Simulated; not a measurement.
**Sensitivity of the G0W0 gap of As (buckled honeycomb monolayer)**

A base run on As (buckled honeycomb monolayer), then changed inputs.

Main program and level: unnamed code; G0W0 on PBEsol, plane waves, PAW; PAW set soft_1.

In doubt: GW ran without a cut-off Coulomb interaction for the vacuum (step 4), so the values of those runs are not to be relied on.

**1. The structure**

The cell holds 2 atoms: 2 As. Its edges and angles: a = 3.544 Å, b = 3.544 Å, c = 26.000 Å, α = 90.0°, β = 90.0°, γ = 120.0°. Vacuum lies along c.

The structure was relaxed with PBEsol. The runs that relaxed it are not among those shown. The Coulomb interaction is cut off across the vacuum.

**2. The base run: 3×3×1 mesh, 254 empty bands, screening to 54 eV, PAW set soft_1 files**

Now the one-shot GW correction: screening in the RPA, then the self-energy of the levels asked for. This step takes PAW set soft_1 files.

Contents of input.yaml:

```yaml
crystal:
  lattice:
    - [3.5443329079, 0.0, 0.0]
    - [-1.7721664539, 3.0694823377, 0.0]
    - [0.0, 0.0, 26.0]
  atoms:
    - { symbol: As, position: [0.3333333333, 0.6666666667, 0.4732851741] }
    - { symbol: As, position: [0.6666666667, 0.3333333333, 0.5267148259] }
  periodic: [true, true, false]
kpoints:
  mp_grid: { grid: [3, 3, 1] }
hamiltonian:
  xc: pbesol
  pseudopotentials: { kind: paw, paw: { folder: soft_1 }, xc_functional: pbe }
scf:
  occupations: { method: fixed }
gw:
  n_empty_bands: 254
  ecut_chi: 54.0
  qp_bands: [v2, c2]
  qp_kpoints: band_edges
  screening: { model: contour_deformation }
```

Launch:

```console
dft run input.yaml --threads 4 --pin off --max-ram 17510MiB --backend cpu --events-out ev --progress --plain --runs-dir out
```

Numbers of over 12 decimals in the logs are rounded to 6 here.

The log of the run:

```text
Engine: dft, aarch64-unknown-linux-gnu
Pseudopotentials: kind: paw
Pseudopotential: As, paw, valence charge 15, recommended cutoff 420 eV (normal), soft_1/As.paw
Functional definition: PBEsol
  exchange = pbesol_x
  correlation = pbesol_c
Crystal: 2 atoms, lattice volume = 282.861 Å³
Basis set: ecut = 420 eV, 5469 PW (Γ)
Bands: 19, of which v1, the nominal top of the filled ones, is band 15 counted from 1 (14 counted from 0)
Symmetry: 12 space group operations
Space group: P-3m1 (ITA 164), of the structure as read, at distance tolerance 6.6e-5 Å
k-points: 3 of 9
Non-local potential: As, projectors of the file, l = 0: 2, l = 1: 2, l = 2: 3, l = 3: 1
PAW form: soft (Blöchl's): semilocal exchange-correlation on the pseudo side does not see the compensation charge
PAW frozen core: As, regenerated for the run's functional, and the local potential with it (the file was generated under x = pbe(κ = 0.804, μ = 0.219515), c = pbe(β = 0.066725))
PAW one-centre angular grid: As, 590 points (default); XC on 64 Gauss nodes
Initial density: superposition of atomic densities (neutral atoms: chi_scale 0, normalization atom)
Initial wavefunctions: pseudopotential atomic-orbital guess
Functional: x = pbesol(κ = 0.804, μ = 0.123457), c = pbesol(β = 0.046)
iter 1 solved again at ethr=1.37e-3 eV; its pass at ethr=3.10e-3 eV (dr2=4.10e-1 eV) is discarded
SCF iter   1: F=—  HF=-9625.399254 eV  |F-HF|=—  |Δ(HF+E_count)|=         —  Δρ=1.27e-2  dr2=4.12e-1  ethr=1.37e-3  ⟨swp⟩=1.7  Hψ=341  notcnv=0  defer=4
preconditioner: auto → none  [insulator: Δε(μ)=1.640 eV  Ē_g=9.710 eV  n_scr=14 (ndim 8)  ℏωp=7.0 eV  f_vac=0.782  ε∞_Penn≈1.5]
SCF iter   2: F=—  HF=-9625.309110 eV  |F-HF|=—  |Δ(HF+E_count)|=   9.01e-2  Δρ=5.86e-3  dr2=6.30e-2  ethr=1.37e-3  ⟨swp⟩=3.0  Hψ=88  notcnv=0  defer=4
SCF iter   3: F=—  HF=-9625.300697 eV  |F-HF|=—  |Δ(HF+E_count)|=   8.41e-3  Δρ=1.33e-3  dr2=6.51e-3  ethr=2.10e-4  ⟨swp⟩=3.7  Hψ=135  notcnv=0  defer=4
SCF iter   4: F=—  HF=-9625.298727 eV  |F-HF|=—  |Δ(HF+E_count)|=   1.97e-3  Δρ=3.90e-4  dr2=1.19e-4  ethr=2.17e-5  ⟨swp⟩=4.3  Hψ=130  notcnv=0  defer=4
SCF iter   5: F=—  HF=-9625.298784 eV  |F-HF|=—  |Δ(HF+E_count)|=   5.68e-5  Δρ=4.85e-5  dr2=3.13e-6  ethr=3.97e-7  ⟨swp⟩=2.3  Hψ=76  notcnv=0  defer=4
SCF iter   6: F=-9625.298783 eV  HF=-9625.298783 eV  |F-HF|=9.50e-9  |Δ(HF+E_count)|=   5.03e-7  Δρ=3.61e-6  dr2=2.22e-8  ethr=3.33e-10  ⟨swp⟩=10.7  Hψ=380  notcnv=0
SCF 1 converged in 6 iterations: F = -9625.298783 eV  dr2 = 2.22e-8
[...]
NSCF: frozen V_eff on 3 k-points
G₀W₀ screening: q 1/3
[... further progress lines ...]
NSCF: frozen V_eff on 1 k-points
SCF converged after 6 iterations
Free energy (F): -9625.298783 eV
Harris-Foulkes:  -9625.298783 eV  (|F-HF|=9.50e-9)
Internal energy: -9625.298783 eV  (E = F + TS)
E sigma→0 (E₀):  -9625.298783 eV
Fermi energy:    -5.004514 eV
--- Per-component energies (eV) ---
  E_band       = -906.280901
  E_kinetic    = 194.960062
  E_local      = -45434.405738  (includes V_loc(G=0)·N_el)
  E_nonlocal   = -783.324366
  E_hartree    = 22744.714067
  E_xc         = -139.258085
  E_vxc        = -146.358963  (∫ρ·V_xc dr)
  E_paw        = -3942.235452  (= ΣΔE_a)
  E_vpaw       = -226.563312  (= ΣTr[D̂ρ^β])
  E_aug_tail   = -0.000015  (compensation charges beyond the density's cutoff)
  E_ewald      = 17732.317884
  E_core_change = 1.932860  (= ΣΔE_core)
  E_smearing   = -0.000000  (= −TS)
  E_closure    = -0.000000  (closes the sum)
  Σ components = -9625.298783   (vs F -9625.298783, Δ=0.00e0)
--- Band table (eV) ---
  k-point 0: bands = [... 11 lower, -12.3923, -5.8498, -5.0045, -5.0045, -2.9723, -1.4785, -1.4785, -0.4111]
  k-point 1: bands = [... 11 lower, -13.0180, -8.9520, -6.6558, -5.9397, -3.5705, -1.3082, -0.4411, 1.1450]
  k-point 2: bands = [... 11 lower, -15.1322, -9.7064, -7.2082, -7.2082, -3.2602, -0.5191, -0.5191, 2.9409]
--- G₀W₀: contour deformation, 6 samples at zero and on the imaginary axis and 1 off it, 9 q-points, 254 empty bands' worth ---
  eigenvalues of the whole cell's RPA ε∞ on this k-mesh (on a slab, of 1 + 4πα/V) = 1.1434, 7.2402, 7.2402; static W/v taken at q = 0 is 0.387372
  bands read: the sum over 269 bands ends inside a degenerate multiplet in 1 slot, whose members it reads at an even weight; the widest, k=0: bands 269 to 270 (counted from 1) at 1/2 each
  gw.qp_kpoints: band_edges: 3 of 3 stored k-points solved, in 1 pass; an edge of the gap read off the rows below is read off those points alone
    ik  band        ε_KS         Σx   Σc(E_QP)       V_xc       Z   E_QP_lin       E_QP  E_QP is
     0    14     -5.0045   -17.1461     1.8585   -15.2395  0.7203    -5.0526    -5.0525  root
     0    15     -5.0045   -17.1461     1.8585   -15.2395  0.7203    -5.0526    -5.0525  root
     0    16     -2.9723    -9.1957    -4.2065   -14.0608  0.7284    -2.2961    -2.3136  root
     0    17     -1.4785    -9.7450    -4.0702   -14.3906  0.6998    -0.8963    -0.9032  root
     1    14     -6.6558   -16.7861     2.2781   -14.3906  0.6992    -6.7739    -6.7732  root
     1    15     -5.9397   -15.3741     1.8044   -13.4313  0.7084    -6.0788    -6.0781  root
     1    16     -3.5705    -7.8171    -3.6401   -11.8227  0.7307    -3.2010    -3.2050  root
     1    17     -1.3082    -7.0220    -4.1543   -11.5015  0.7051    -0.9825    -0.9830  root
     2    14     -7.2082   -15.8785     2.3537   -13.3786  0.6639    -7.3546    -7.3543  root
     2    15     -7.2082   -15.8785     2.3537   -13.3786  0.6639    -7.3546    -7.3543  root
     2    16     -3.2602    -7.3288    -3.5578   -11.2027  0.7265    -2.9411    -2.9441  root
     2    17     -0.5191    -7.6513    -4.0872   -12.1958  0.8140    -0.0281    -0.0618  root
```

Run time: 10 s. Hardware: 4 threads of Arm Neoverse V1, shared host; peak memory 1 GiB; 37 s of CPU time.

In the SCF lines HF is the Harris–Foulkes energy and dr2 the Hartree energy of the density residual, in eV; the loop may stop once dr2 is under the threshold and the program's other checks hold. Hψ counts applications of the Hamiltonian.

Numbers from this step:

| Item | Value |
| --- | --- |
| bands summed | 269 |
| plane waves in the screening matrix | 259 |
| q-points in the mesh | 9 |
| G0W0 gap on the mesh | 1.848 eV |
| k of the valence top | 0, 0, 0 |
| k of the conduction bottom | 0, 0.3333, 0 |
| starting gap on the mesh | 1.434 eV |
| Z at the valence top | 0.7203 |
| Z at the conduction bottom | 0.7307 |
| least direct G0W0 gap on the computed points | 2.739 eV |

The gap on the mesh goes from 1.43 eV to 1.85 eV, a correction of +0.41 eV. Between the two edge states, bare exchange in place of the xc potential would open the gap by 5.91 eV, and correlation takes back 5.50 eV.

**3. Variant: taller cell**

The cell differs from the one that the last finished run ended in (c 26.000 → 38.000 Å).

input.yaml, the sections that differ from step 2:

```yaml
crystal:
  lattice:
    - [3.5443329079, 0.0, 0.0]
    - [-1.7721664539, 3.0694823377, 0.0]
    - [0.0, 0.0, 38.0]
  atoms:
    - { symbol: As, position: [0.3333333333, 0.6666666667, 0.4817214349] }
    - { symbol: As, position: [0.6666666667, 0.3333333333, 0.5182785651] }
  periodic: [true, true, false]
gw:
  n_empty_bands: 372
  ecut_chi: 54.0
  qp_bands: [v2, c2]
  qp_kpoints: band_edges
  screening: { model: contour_deformation }
# kpoints, hamiltonian, scf: as in step 2
```

The log of the run:

```text
[...]
Crystal: 2 atoms, lattice volume = 413.412 Å³
Basis set: ecut = 420 eV, 8005 PW (Γ)
Bands: 19, of which v1, the nominal top of the filled ones, is band 15 counted from 1 (14 counted from 0)
[... 1 set-up line as in the run before ...]
[...]
k-points: 3 of 9
[...]
SCF iter   7: F=-9625.298828 eV  HF=-9625.298828 eV  |F-HF|=1.72e-8  |Δ(HF+E_count)|=   1.32e-7  Δρ=1.80e-6  dr2=1.01e-8  ethr=3.28e-10  ⟨swp⟩=4.3  Hψ=193  notcnv=0
SCF 1 converged in 7 iterations: F = -9625.298828 eV  dr2 = 1.01e-8
[...]
NSCF: frozen V_eff on 3 k-points
G₀W₀ screening: q 1/3
[... further progress lines ...]
[...]
SCF converged after 7 iterations
Free energy (F): -9625.298828 eV
[...]
Internal energy: -9625.298828 eV  (E = F + TS)
E sigma→0 (E₀):  -9625.298828 eV
Fermi energy:    -5.004191 eV
[...]
--- Band table (eV) ---
  k-point 0: bands = [... 11 lower, -12.3920, -5.8496, -5.0042, -5.0042, -2.9720, -1.4782, -1.4782, -0.4207]
  k-point 1: bands = [... 11 lower, -13.0177, -8.9517, -6.6555, -5.9394, -3.5702, -1.3079, -0.4407, 1.1414]
  k-point 2: bands = [... 11 lower, -15.1319, -9.7061, -7.2079, -7.2079, -3.2600, -0.5189, -0.5189, 2.9409]
[...]
0    14     -5.0042   -17.1461     1.8590   -15.2395  0.7203    -5.0518    -5.0518  root
     0    15     -5.0042   -17.1461     1.8590   -15.2395  0.7203    -5.0518    -5.0518  root
     0    16     -2.9720    -9.1956    -4.2075   -14.0607  0.7284    -2.2969    -2.3144  root
     0    17     -1.4782    -9.7450    -4.0711   -14.3906  0.6998    -0.8969    -0.9037  root
     1    14     -6.6555   -16.7861     2.2783   -14.3906  0.6991    -6.7733    -6.7727  root
     1    15     -5.9394   -15.3740     1.8038   -13.4312  0.7083    -6.0791    -6.0784  root
     1    16     -3.5702    -7.8170    -3.6415   -11.8226  0.7306    -3.2022    -3.2061  root
     1    17     -1.3079    -7.0219    -4.1556   -11.5013  0.7051    -0.9835    -0.9840  root
     2    14     -7.2079   -15.8784     2.3534   -13.3786  0.6639    -7.3545    -7.3543  root
     2    15     -7.2079   -15.8784     2.3534   -13.3786  0.6639    -7.3545    -7.3543  root
     2    16     -3.2600    -7.3287    -3.5592   -11.2026  0.7265    -2.9422    -2.9452  root
     2    17     -0.5189    -7.6511    -4.0893   -12.1956  0.8134    -0.0306    -0.0637  root
```

The job ended after 26 s (4 threads; peak memory 1.8 GiB; 97 s of CPU time).

The G0W0 gap on the mesh is 1.846 eV.

Against the base:

```tsv
setting	base	variant
empty bands	254	372
cell height (Å)	26.0	38.0
```

```tsv
quantity	variant	base
starting gap on the mesh	1.434	1.434
G0W0 gap on the mesh	1.846	1.848
least direct G0W0 gap on the computed points	2.737	2.739
Z at the valence top	0.720	0.720
Z at the conduction bottom	0.731	0.731
```

**4. Variant: repeated sheets, Coulomb interaction not cut**

The cell differs from the one that the last finished run ended in (c 38.000 → 13.400 Å).

input.yaml, the sections that differ from step 3:

```yaml
crystal:
  lattice:
    - [3.5443329079, 0.0, 0.0]
    - [-1.7721664539, 3.0694823377, 0.0]
    - [0.0, 0.0, 13.4]
  atoms:
    - { symbol: As, position: [0.3333333333, 0.6666666667, 0.4481652632] }
    - { symbol: As, position: [0.6666666667, 0.3333333333, 0.5518347368] }
  periodic: [true, true, true]
gw:
  n_empty_bands: 131
  ecut_chi: 54.0
  qp_bands: [v2, c2]
  qp_kpoints: band_edges
  screening: { model: contour_deformation }
# kpoints, hamiltonian, scf: as in step 3
```

The log of the run:

```text
[...]
Crystal: 2 atoms, lattice volume = 145.782 Å³
Basis set: ecut = 420 eV, 2823 PW (Γ)
Bands: 19, of which v1, the nominal top of the filled ones, is band 15 counted from 1 (14 counted from 0)
[... 1 set-up line as in the run before ...]
[...]
k-points: 3 of 9
[...]
SCF iter   6: F=-9625.298794 eV  HF=-9625.298794 eV  |F-HF|=1.78e-8  |Δ(HF+E_count)|=   5.12e-7  Δρ=3.86e-6  dr2=3.52e-8  ethr=3.33e-10  ⟨swp⟩=8.7  Hψ=257  notcnv=0
SCF 1 converged in 6 iterations: F = -9625.298794 eV  dr2 = 3.52e-8
[...]
G₀W₀ screening: q 1/3
[... further progress lines ...]
[...]
SCF converged after 6 iterations
Free energy (F): -9625.298794 eV
[...]
Internal energy: -9625.298794 eV  (E = F + TS)
E sigma→0 (E₀):  -9625.298794 eV
Fermi energy:    -0.787433 eV
[...]
--- Band table (eV) ---
  k-point 0: bands = [... 11 lower, -8.1754, -1.6330, -0.7874, -0.7874, 1.2457, 2.7385, 2.7385, 3.8934]
  k-point 1: bands = [... 11 lower, -8.8010, -4.7350, -2.4387, -1.7227, 0.6465, 2.9083, 3.7760, 5.4671]
  k-point 2: bands = [... 11 lower, -10.9152, -5.4894, -2.9912, -2.9912, 0.9567, 3.6977, 3.6977, 7.1499]
[...]
0    14     -0.7874   -17.2235     1.9633   -15.2395  0.7271    -0.8081    -0.8081  root
     0    15     -0.7874   -17.2235     1.9633   -15.2395  0.7271    -0.8081    -0.8081  root
     0    16      1.2457    -9.1509    -4.2555   -14.0791  0.7348     1.9347     1.9183  root
     0    17      2.7385    -9.7048    -4.1131   -14.3905  0.7054     3.3160     3.3111  root
     1    14     -2.4387   -16.8624     2.3781   -14.3906  0.7052    -2.5328    -2.5325  root
     1    15     -1.7227   -15.5271     1.9346   -13.4311  0.7145    -1.8849    -1.8841  root
     1    16      0.6465    -7.7382    -3.7054   -11.8217  0.7373     1.0283     1.0246  root
     1    17      2.9083    -6.9432    -4.2175   -11.4945  0.7101     3.2419     3.2421  root
     2    14     -2.9912   -16.0144     2.4755   -13.3786  0.6704    -3.1504    -3.1515  root
     2    15     -2.9912   -16.0144     2.4755   -13.3786  0.6704    -3.1504    -3.1515  root
     2    16      0.9567    -7.2486    -3.6271   -11.2026  0.7331     1.2864     1.2836  root
     2    17      3.6977    -7.5301    -4.1691   -12.1945  0.8261     4.2361     4.1931  root
```

It took 2.7 s on 4 threads; peak memory 0.45 GiB; 8.8 s of CPU time.

Against the base:

```tsv
setting	base	variant
empty bands	254	131
cell height (Å)	26.0	13.4
Coulomb cut-off	across the vacuum	none
```

```tsv
quantity	variant	base
starting gap on the mesh	1.434	1.434
G0W0 gap on the mesh	1.833	1.848
least direct G0W0 gap on the computed points	2.726	2.739
Z at the valence top	0.727	0.720
Z at the conduction bottom	0.737	0.731
```

**5. Outcome**

| Item | Value |
| --- | --- |
| base | 1.85 eV, 10 s |
| taller cell | 1.85 eV, 26 s |
| repeated sheets, Coulomb interaction not cut | 1.83 eV, 2.7 s |

What this shows: Taller cell: the gap moves by −0.002 eV and the time by a factor of 2.5. The variant differs from the base in empty bands and cell height together, so the change can't be laid to one of them. Repeated sheets, Coulomb interaction not cut: the gap moves by −0.01 eV and the time by a factor of 0.26; such settings are too crude to quote. The variant differs from the base in empty bands, cell height and Coulomb cut-off together, so the change can't be laid to one of them. All runs here use a coarse mesh and modest cutoffs; they test settings and are not final values. Mesh or cutoff lie under what a gap needs, so these runs test behaviour and cost; their gaps are not to be quoted. The mesh in the plane is coarse for a sheet; gap and any exciton binding can still move on denser ones. The many-body steps are scalar-relativistic: spin-orbit coupling is not in them.

[Paths, hosts, dates, memory and timing lines, banners, echoed tables and standing remarks are left out of the program output.]

[Logs are printed without paths, hosts, clocks, repeated set-up lines and the standing remarks that a program may print on its own settings, such as how far it seeks lower states.]

[Runs of the session that timed out or met a known fault of the program may be left out.]

[Cells called generated may have been cut or substituted from an entry of the Crystallography Open Database or the Materials Project.]

[Hosts, paths, dates, database ids (printed as entryN), source tags and the programs' standing remarks are cut or masked in the printed files.]
